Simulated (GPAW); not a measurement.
# CdSe (honeycomb monolayer): G0W0 on several meshes in GPAW

How does the mesh move the gap of CdSe (honeycomb monolayer)?

Main program and level: GPAW 26.7.0; LDA and many-body steps on it, plane waves.

### Step 1. Starting point

The cell holds 2 atoms: 1 Cd and 1 Se. Cell: a = 4.301 Å, b = 4.301 Å, c = 11.400 Å, α = 90.0°, β = 90.0°, γ = 120.0°. Vacuum lies along c.

As a file:

```xyz
2
Lattice="4.3011 0.0000 0.0000 -2.1505 3.7248 0.0000 0.0000 0.0000 11.4000" Properties=species:S:1:pos:R:3
Cd    0.0000    2.4832    5.5350
Se    2.1505    1.2416    5.8650
```

The structure was relaxed with LDA. The runs that relaxed it are not among those shown.

### Step 2. Empty states on the mesh, 6×6×1 mesh, 306 bands

This step: GPAW 26.7.0; DFT, LDA, plane waves, PAW.

The sums over transitions need many empty states on a uniform mesh; this step solves for them.

run.py

```python
import json
import numpy as np
from gpaw.mpi import world
from gpaw import GPAW

calc = GPAW('gs.gpw').fixed_density(kpts={'size': (6, 6, 1), 'gamma': True},
    parallel={'domain': 1, 'band': 1},
    txt='nscf.txt')
calc.diagonalize_full_hamiltonian(nbands=306)
calc.write('full.gpw', mode='all')
res = {}
kpts = calc.get_ibz_k_points()
res['kpts'] = kpts
res['eigenvalues'] = [calc.get_eigenvalues(kpt=k) for k in range(len(kpts))]
res['n_electrons'] = calc.get_number_of_electrons()

if world.rank == 0:
    with open('result.json', 'w') as f:
        json.dump(res, f, default=lambda x: x.tolist())
```

Run with:

```bash
> mpirun -n 4 gpaw python run.py
```

Numbers of over 12 decimals in the logs are rounded to 6 here.

The program printed:

```text
Diagonalizing LCAO Hamiltonian
Converting LCAO to pw mode
convergence criteria:
- Maximum integral of absolute [eigenst]ate change: 4e-08 eV^2 / valence electron
maximum number of iterations: 100

SCF iterations
|iter     |     time |      energy | eigst |  dens |
|iter:   1|  |             | +0.71 |       |
|iter:   2|  |             | +0.19 |       |
|iter:   3|  |             | -0.92 |       |
[...]
|iter:   8|  |             | -6.17 |       |
|iter:   9|  |             | -7.14 |       |
|iter:  10|  |             | -7.56c|       |
SCF steps: 10
  __  _  _
 | _ |_)|_||  |
 |__||  | ||/\| - 26.7.0

Input parameters:
  mode=PW(ecut=450.000000),
  convergence={'density': 1e-06, 'bands': -3},
  gpts=array([24, 24, 56]),
  kpts=MonkhorstPack(size=(6, 6, 1), gamma=True),
  maxiter=100,
  nbands=16,
  occupations=Occupations(name='fermi-dirac', width=0.001, fixmagmom=False),
  parallel={'domain': 1, 'band': 1},
  xc=XC(name='LDA')
Matrix size: 3945x3945
# Writing to full.gpw (mode='all')
  [... matrices ...]

timing:  # [seconds]
  Total: 111.921  # ━━━━━━━━━━━━━━━━━━━━━━━━━━━━━━━━━━━━━━━━━━━━━━━━━━━━━━━━━
```

The job ended after 1.9 min (4 MPI ranks of Arm Neoverse V1, shared host; peak memory 5.2 GiB; 7.7 min of CPU time).

This step gave:

```yaml
gap: 1.195 eV
k_of_the_valence_top: 0, 0, 0
k_of_the_conduction_bottom: 0, 0, 0
least_direct_gap: 1.195 eV
k_points_computed: 7
lowest_point_of_the_top_converged_band_above_the_valence_top: 79.5081 eV
```

On this mesh the gap is 1.195 eV.

### Step 3. 6×6×1

G0W0 replaces the xc potential by the self-energy, built once from these orbitals. Only a window of levels is corrected, while the sums run over the empty bands that the input names.

This step: G0W0 on LDA, plane waves, PAW.

run.py

```python
import json
import numpy as np
from gpaw.mpi import world
from gpaw.response.g0w0 import G0W0

gw = G0W0('full.gpw',
    filename='gw',
    kpts=[0],
    bands=(7, 11),
    ecut=24,
    nbands=48,
    truncation='2D',
    integrate_gamma='sphere',
    q0_correction=True,
    frequencies={'type': 'nonlinear', 'domega0': 0.15, 'omega2': 15.0},
    eta=0.1,
    nblocksmax=True)
gw.calculate()
res = {mode: {k: v for k, v in r.items() if k != 'sigma_eskwn'}
       for mode, r in gw.all_results.items()}

if world.rank == 0:
    with open('result.json', 'w') as f:
        json.dump(res, f, default=lambda x: x.tolist())
```

Run with:

```bash
> mpirun -n 4 gpaw python run.py
```

The program printed:

```text
Using integrator: PointIntegrator
NonLinearFrequencyDescriptor(from 0.000 to 35.789 eV, 121 points)
Nonperiodic BCs:  [False False  True]
Using integrator: PointIntegrator
NonLinearFrequencyDescriptor(from 0.000 to 35.789 eV, 121 points)
Nonperiodic BCs:  [False False  True]
Applying analytical 2D correction to W:
    Evaluating Gamma point contribution to W on a 17x17x1 grid
  ___  _ _ _
 |   || | | |
 | | || | | |
 |__ ||_____|
 |___|

BZ k-points: Symmetries present (total): 6

  [... matrices ...]
36 k-points: 6 x 6 x 1 Monkhorst-Pack grid + [1/12,1/12,0.000000]
7 k-points in the irreducible part of the Brillouin zone
       k-points in crystal coordinates                weights
   0:     0.00000000    0.00000000    0.00000000          1/36
   1:     0.16666667    0.00000000    0.00000000          6/36
   2:     0.33333333   -0.16666667    0.00000000          6/36
   3:     0.33333333    0.00000000    0.00000000          6/36
   4:     0.33333333    0.33333333    0.00000000          2/36
   5:     0.50000000    0.33333333    0.00000000         12/36
   6:     0.50000000    0.50000000    0.00000000          3/36

Distributing spins, k-points and bands (1 x 1 x 4) over 1 process
Number of blocks: 4

Quasi particle states:
k-points (IBZ indices): [0]
Band range: (7, 11)
  [... matrices ...]
Computational parameters:
Plane wave cut-off: 24 eV
Number of bands: 48
Coulomb cutoff: 2D
Broadening: 0.1 eV

fxc modes: GW
Kernel: RPA
Using full-frequency real axis integration
Summing all q:

Calculating screened Coulomb potential
2D Coulomb truncation
NonLinearFrequencyDescriptor(from 0.000 to 35.789 eV, 121 points)
Removing empty qpoint cache files...

Calculating chi0 body with:
    Ground state adapter containing:
    Number of spins: 1
    Number of kpoints: 36
    Number of irreducible kpoints: 7
    Number of completely occupied states: 9
    Number of partially occupied states: 9
    Occupied states memory: 4.4296875 M / cpu

    Linear response parametrization:
    q_c: [1.3877787807814457e-17, 1.3877787807814457e-17, 0.0]
    Number of frequency points: 121
    Planewave cutoff: 24.0
    Number of bands: 48
    Number of planewaves: 51
    Broadening (eta): 0.1
    comm.size: 4
    kncomm.size: 1
    blockcomm.size: 4

    Memory estimate of potentially large arrays:
        chi0_wGG: 1.200565 M / cpu
Integrating chi0 body.

Symmetries of q_c:
    Direct symmetries (Uq -> q): 6
    Indirect symmetries (TUq -> q): 6
In total 12 allowed symmetries.

  [... matrices ...]
7 groups of equivalent kpoints. 80.555556% reduction.

Integral kind: spectral function
Integrating chi0 head and wings.

Symmetries of q_c:
    Direct symmetries (Uq -> q): 6
    Indirect symmetries (TUq -> q): 6
In total 12 allowed symmetries.

  [... matrices ...]
7 groups of equivalent kpoints. 80.555556% reduction.

Integral kind: spectral function wings

Calculating chi0 body with:
    Ground state adapter containing:
    Number of spins: 1
    Number of kpoints: 36
    Number of irreducible kpoints: 7
    Number of completely occupied states: 9
    Number of partially occupied states: 9
    Occupied states memory: 4.4296875 M / cpu

[... the further q-points ...]

Results:
f:      Occupation numbers
eps:     KS-eigenvalues [eV]
vxc:     KS vxc [eV]
exx:     Exact exchange [eV]
sigma:   Self-energies [eV]
dsigma:  Self-energy derivatives
Z:       Renormalization factors
qp:      QP-energies [eV]

k-point 0 (0): (0.000, 0.000, 0.000)                GW
band       f     eps     vxc     exx   sigma  dsigma       Z      qp
                                                                   GW
   7   1.000  -3.083 -18.080 -20.203   1.884  -0.373   0.728  -3.257
   8   1.000  -3.083 -18.080 -20.203   1.884  -0.373   0.728  -3.257
   9   0.000  -1.888 -13.175  -9.149  -1.932  -0.343   0.745  -0.328
  10   0.000   1.694  -5.537  -2.905  -1.725  -0.298   0.771   2.393
```

Elapsed: 19 s, on 4 MPI ranks; peak memory 1.7 GiB; 74 s of CPU time.

Numbers from this step:

```yaml
g0w0_gap_on_the_points_computed: 2.928 eV
least_direct_g0w0_gap_on_the_computed_points: 2.928 eV
z_at_the_valence_top: 0.7283
z_at_the_conduction_bottom: 0.7448
starting_gap_on_the_mesh: 1.195 eV
k_of_the_valence_top: 0, 0, 0
k_of_the_conduction_bottom: 0, 0, 0
```

The gap on the mesh goes from 1.19 eV to 2.93 eV, a correction of +1.73 eV.

### Step 4. Empty states on the mesh, 9×9×1 mesh, 58 bands

This step: DFT, LDA, plane waves, PAW.

run.py

```python
import json
import numpy as np
from gpaw.mpi import world
from gpaw import GPAW

calc = GPAW('gs.gpw').fixed_density(kpts={'size': (9, 9, 1), 'gamma': True},
    nbands=67,
    convergence={'bands': 58},
    txt='nscf.txt')
calc.write('full.gpw', mode='all')
res = {}
kpts = calc.get_ibz_k_points()
res['kpts'] = kpts
res['eigenvalues'] = [calc.get_eigenvalues(kpt=k) for k in range(len(kpts))]
res['n_electrons'] = calc.get_number_of_electrons()

if world.rank == 0:
    with open('result.json', 'w') as f:
        json.dump(res, f, default=lambda x: x.tolist())
```

Run with:

```bash
> mpirun -n 4 gpaw python run.py
```

The program printed:

```text
Diagonalizing LCAO Hamiltonian
Converting LCAO to pw mode
convergence criteria:
- Maximum integral of absolute [eigenst]ate change: 4e-08 eV^2 / valence electron
maximum number of iterations: 100

SCF iterations
|iter     |     time |      energy | eigst |  dens |
|iter:   1|  |             | +3.82 |       |
|iter:   2|  |             | +2.41 |       |
|iter:   3|  |             | +1.28 |       |
[...]
|iter:  10|  |             | -6.29 |       |
|iter:  11|  |             | -6.97 |       |
|iter:  12|  |             | -7.46c|       |
SCF steps: 12
  __  _  _
 | _ |_)|_||  |
 |__||  | ||/\| - 26.7.0

Input parameters:
  mode=PW(ecut=450.000000),
  convergence={'bands': 58},
  gpts=array([24, 24, 56]),
  kpts=MonkhorstPack(size=(9, 9, 1), gamma=True),
  maxiter=100,
  nbands=67,
  occupations=Occupations(name='fermi-dirac', width=0.001, fixmagmom=False),
  parallel={},
  xc=XC(name='LDA')
# Writing to full.gpw (mode='all')
  [... matrices ...]

timing:  # [seconds]
  Total: 0.042  # ━━━━━━━━━━━━━━━━━━━━━━━━━━━━━━━━━━━━━━━━━━━━━━━━━━━━━━━━━━━
```

Wall time 19 s (4 MPI ranks); peak memory 0.86 GiB.

This step gave:

- gap: 1.195 eV
- k of the valence top: 0, 0, 0
- k of the conduction bottom: 0, 0, 0
- least direct gap: 1.195 eV
- k points computed: 12
- lowest point of the top converged band, above the valence top: 24.98 eV

On this mesh the gap is 1.195 eV.

### Step 5. 9×9×1

This step: G0W0 on LDA, plane waves, PAW.

run.py

```python
import json
import numpy as np
from gpaw.mpi import world
from gpaw.response.g0w0 import G0W0

gw = G0W0('full.gpw',
    filename='gw',
    kpts=[0],
    bands=(7, 11),
    ecut=24,
    nbands=48,
    truncation='2D',
    integrate_gamma='sphere',
    q0_correction=True,
    frequencies={'type': 'nonlinear', 'domega0': 0.15, 'omega2': 15.0},
    eta=0.1,
    nblocksmax=True)
gw.calculate()
res = {mode: {k: v for k, v in r.items() if k != 'sigma_eskwn'}
       for mode, r in gw.all_results.items()}

if world.rank == 0:
    with open('result.json', 'w') as f:
        json.dump(res, f, default=lambda x: x.tolist())
```

Run with:

```bash
> mpirun -n 4 gpaw python run.py
```

The program printed:

```text
Using integrator: PointIntegrator
NonLinearFrequencyDescriptor(from 0.000 to 36.387 eV, 122 points)
Nonperiodic BCs:  [False False  True]
Using integrator: PointIntegrator
NonLinearFrequencyDescriptor(from 0.000 to 36.387 eV, 122 points)
Nonperiodic BCs:  [False False  True]
Applying analytical 2D correction to W:
    Evaluating Gamma point contribution to W on a 11x11x1 grid
  ___  _ _ _
 |   || | | |
 | | || | | |
 |__ ||_____|
 |___|

BZ k-points: Symmetries present (total): 6

  [... matrices ...]
81 k-points: 9 x 9 x 1 Monkhorst-Pack grid
12 k-points in the irreducible part of the Brillouin zone
       k-points in crystal coordinates                weights
   0:     0.00000000    0.00000000    0.00000000          1/81
   1:     0.11111111    0.00000000    0.00000000          6/81
   2:     0.22222222   -0.11111111    0.00000000          6/81
[...]
9:     0.44444444    0.00000000    0.00000000          6/81
          ...
  11:     0.44444444    0.44444444    0.00000000          6/81

Distributing spins, k-points and bands (1 x 1 x 4) over 1 process
Number of blocks: 4

Quasi particle states:
k-points (IBZ indices): [0]
Band range: (7, 11)
  [... matrices ...]
Computational parameters:
Plane wave cut-off: 24 eV
Number of bands: 48
Coulomb cutoff: 2D
Broadening: 0.1 eV

fxc modes: GW
Kernel: RPA
Using full-frequency real axis integration
Summing all q:

Calculating screened Coulomb potential
2D Coulomb truncation
NonLinearFrequencyDescriptor(from 0.000 to 36.387 eV, 122 points)
Removing empty qpoint cache files...

Calculating chi0 body with:
    Ground state adapter containing:
    Number of spins: 1
    Number of kpoints: 81
    Number of irreducible kpoints: 12
    Number of completely occupied states: 9
    Number of partially occupied states: 9
    Occupied states memory: 4.4296875 M / cpu

    Linear response parametrization:
    q_c: [0.0, 0.0, 0.0]
    Number of frequency points: 122
    Planewave cutoff: 24.0
    Number of bands: 48
    Number of planewaves: 51
    Broadening (eta): 0.1
    comm.size: 4
    kncomm.size: 1
    blockcomm.size: 4

    Memory estimate of potentially large arrays:
        chi0_wGG: 1.210487 M / cpu
Integrating chi0 body.

Symmetries of q_c:
    Direct symmetries (Uq -> q): 6
    Indirect symmetries (TUq -> q): 6
In total 12 allowed symmetries.

  [... matrices ...]
12 groups of equivalent kpoints. 85.185185% reduction.

Integral kind: spectral function
Integrating chi0 head and wings.

Symmetries of q_c:
    Direct symmetries (Uq -> q): 6
    Indirect symmetries (TUq -> q): 6
In total 12 allowed symmetries.

  [... matrices ...]
12 groups of equivalent kpoints. 85.185185% reduction.

Integral kind: spectral function wings

Calculating chi0 body with:
    Ground state adapter containing:
    Number of spins: 1
    Number of kpoints: 81
    Number of irreducible kpoints: 12
    Number of completely occupied states: 9
    Number of partially occupied states: 9
    Occupied states memory: 4.4296875 M / cpu

[... the further q-points ...]

Results:
f:      Occupation numbers
eps:     KS-eigenvalues [eV]
vxc:     KS vxc [eV]
exx:     Exact exchange [eV]
sigma:   Self-energies [eV]
dsigma:  Self-energy derivatives
Z:       Renormalization factors
qp:      QP-energies [eV]

k-point 0 (0): (0.000, 0.000, 0.000)                GW
band       f     eps     vxc     exx   sigma  dsigma       Z      qp
                                                                   GW
   7   1.000  -3.083 -18.080 -20.134   1.823  -0.332   0.751  -3.256
   8   1.000  -3.083 -18.080 -20.134   1.823  -0.332   0.751  -3.255
   9   0.000  -1.888 -13.175  -9.265  -1.818  -0.291   0.775  -0.267
  10   0.000   1.694  -5.537  -2.907  -1.653  -0.246   0.803   2.478
```

It took 52 s on 4 MPI ranks; peak memory 1.5 GiB.

This step gave:

| Item | Value |
| --- | --- |
| G0W0 gap on the points computed | 2.988 eV |
| least direct G0W0 gap on the computed points | 2.988 eV |
| Z at the valence top | 0.7505 |
| Z at the conduction bottom | 0.7749 |
| starting gap on the mesh | 1.195 eV |
| k of the valence top | 0, 0, 0 |
| k of the conduction bottom | 0, 0, 0 |

Against G0W0 in GPAW (6×6×1 mesh, 48 bands, screening to 24 eV, full frequency, Hilbert transform), the gap moves by +0.060 eV.

### Step 6. Side by side

Times are wall times on 4 MPI ranks of Arm Neoverse V1, shared host, good to a factor of about two.

```tsv
run	mesh	bands	screening cutoff (eV)	DFT gap (eV)	gap on the mesh (eV)	direct (eV)	time
6×6×1	6×6×1	48	24	1.195	2.928	2.928	19 s
9×9×1	9×9×1	48	24	1.195	2.988	2.988	52 s
```

### Step 7. What came out

```yaml
6x6x1: 2.928 eV
9x9x1: 2.988 eV
known_limits: not at the basis limit; no spin-orbit coupling
```

9×9×1: +0.060 eV against 6×6×1. Bands and cutoff are finite, so the gap is not at the basis limit. The miss can reach some tenths of an eV and take either sign; the mesh is an error of its own. These stock PAW sets were not made for GW; the filled d or f shell of Se lies in the frozen core, which bears on start and correction. In the G0W0 runs levels were corrected at 1 k point alone, so a gap called «on the mesh» is the least over those, and an edge elsewhere would be missed. Mesh or cutoff lie under what a gap needs, so these runs test behaviour and cost; their gaps are not to be quoted. The many-body steps are scalar-relativistic: spin-orbit coupling is not in them.

[Paths, hosts, dates, memory and timing lines, banners, echoed tables and standing remarks are left out of the program output.]

[Logs are printed without paths, hosts, clocks, repeated set-up lines and the standing remarks that a program may print on its own settings, such as how far it seeks lower states.]

[Runs of the session that timed out or met a known fault of the program may be left out.]

[Hosts, paths, dates, database ids (printed as entryN), source tags and the programs' standing remarks are cut or masked in the printed files.]
